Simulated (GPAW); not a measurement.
Computed results, one entry a study.

```json
{"subject": "Screening of a field by a 8-layer slab of W(100)", "lattice_ang": [[3.16, 0.0, 0.0], [0.0, 3.16, 0.0], [0.0, 0.0, 29.06]], "atoms": [["W", 0.5, 0.5, 0.3097], ["W", 0.0, 0.0, 0.3641], ["W", 0.5, 0.5, 0.4184], ["W", 0.0, 0.0, 0.4728], ["W", 0.5, 0.5, 0.5279], ["W", 1.0, 1.0, 0.5823], ["W", 0.5, 0.5, 0.6386], ["W", 1.0, 0.0, 0.6876]], "method": "GPAW, PAW setups; slab in vacuum (and 2 further levels or steps)", "program": "GPAW 26.7.0", "settings_of_one_run": "mode pw, cutoff 400 eV, PBE, k mesh (10, 10), fermi-dirac smearing, smearing width 0.1 eV, nbands 160, dipole on, probe 6.8 Å", "cost": "10 runs, 80 min in all on 1 thread of Intel Xeon 6975P-C (Granite Rapids), shared host (the runs of this entry)", "notes": "The in-plane lattice was kept as typed, which isn’t the functional’s own and leaves some strain; spin-orbit coupling and temperature are left out.", "results": {"work_function_upper_and_lower_face": "4.119 and 4.204 eV", "dipole_along_the_normal": "0.00491 e Å", "induced_dipole_per_field": "0.837 e Å per V/Å", "out_of_plane_polarisability_per_area_alpha_eps_0_a": "15.2 Å"}}
```

[Logs are printed without paths, hosts, clocks, repeated set-up lines and the standing remarks that a program may print on its own settings, such as how far it seeks lower states.]

[Hosts, paths, dates, database ids (printed as entryN), source tags and the programs' standing remarks are cut or masked in the printed files.]
